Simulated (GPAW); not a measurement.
Consider zinc-blende (GaAs)1-x(InAs)x, x = 0.25.

```xyz
16
Lattice="0.0000 5.7542 5.7542 5.7542 0.0000 5.7542 5.7542 5.7542 0.0000" Properties=species:S:1:pos:R:3 pbc="T T T"
Ga    0.0042    0.0086    0.0052
As    1.3946    1.4895    1.3974
Ga    2.8881    8.6237    5.7604
As    4.3788    4.2622    1.3882
In    8.6397   11.4953    8.6343
As    4.3680    1.4891    4.3687
Ga    5.7596    2.8824    2.8895
As    7.1473    4.2631    4.3818
Ga   11.5065    8.6334    8.6326
As    1.3812    4.2594    4.3766
In    8.6203    5.7388    8.6232
As    4.3593    7.2360    4.3549
Ga    8.6143    8.6083    5.7540
As    4.3554    4.2456    7.1322
Ga    5.7368    5.7479    5.7526
As    7.1213    7.2349    7.1449
```

Absorber: atom 2, with 3 Ga at 2.46 Å and 1 In at 2.58 Å (distorted tetrahedral). Method: GPAW, PBE, excited-electron core hole (neutral cell), 16-atom cell with 8.1 Å between holes, 4×4×4 k points, dipole transitions, Gaussian full width 2.14 eV up to 4 eV, rising linearly to 3.5 eV at 25 eV.

Question: What does the As K edge look like?

Main maxima up to 26 eV above the zero (height): 3.4 eV (1.49), 6.0 eV (1.29), 12.2 eV (0.82), 16.6 eV (0.87) and 23.6 eV (1.00). A K edge sees empty p states on the absorber. 

The As K spectrum (energy from the lowest empty level; intensity scaled to a mean of 1 over the first 20 eV):

```tsv
E (eV)	intensity
-2.0	0.02
-1.0	0.18
0.0	0.70
1.0	1.16
2.0	1.28
3.0	1.47
4.0	1.41
5.0	1.25
6.0	1.29
7.0	1.21
8.0	1.06
9.0	0.87
10.0	0.76
11.0	0.79
12.0	0.82
13.0	0.80
14.0	0.76
15.0	0.78
16.0	0.85
17.0	0.87
18.0	0.84
19.0	0.85
20.0	0.89
21.0	0.91
22.0	0.94
23.0	0.98
24.0	0.99
25.0	0.91
26.0	0.77
27.0	0.64
```

The script folds with a Gaussian, whereas the core hole's own line is a Lorentzian, so the onset is too steep and the first peak too high. The cell shows no gap over 0.35 eV; the host's own band filling, the defect's levels or the functional may be the cause.

What the underlying runs cost (GPAW, PBE, InGa3As4, 16 atoms, k-mesh 3×3×3, cutoff 400 eV), all on 4 MPI ranks of Arm Neoverse V1, shared host:

| run | spectrum's k-mesh | empty bands | core hole | wall time |
| --- | --- | --- | --- | --- |
| SCF | – | – | – | 54 s |
| core-level spectrum | 4×4×4 | 195 | XCH | 7.6 min |

[Banner, clock and machine lines of the logs are left out without a mark of their own.]

[Logs are printed without paths, hosts, clocks, repeated set-up lines and the standing remarks that a program may print on its own settings, such as how far it seeks lower states.]

[Hosts, paths, dates, database ids (printed as entryN), source tags and the programs' standing remarks are cut or masked in the printed files.]

[Lists of maxima count a maximum above −3 eV only where it reaches 4 % of the highest in the window and stands out from its surroundings by 2 % of it (1.5 % where it reaches 55 %); shoulders and weaker maxima are passed over, and of the rest the first, up to two pre-edge ones and the few strongest are named.]
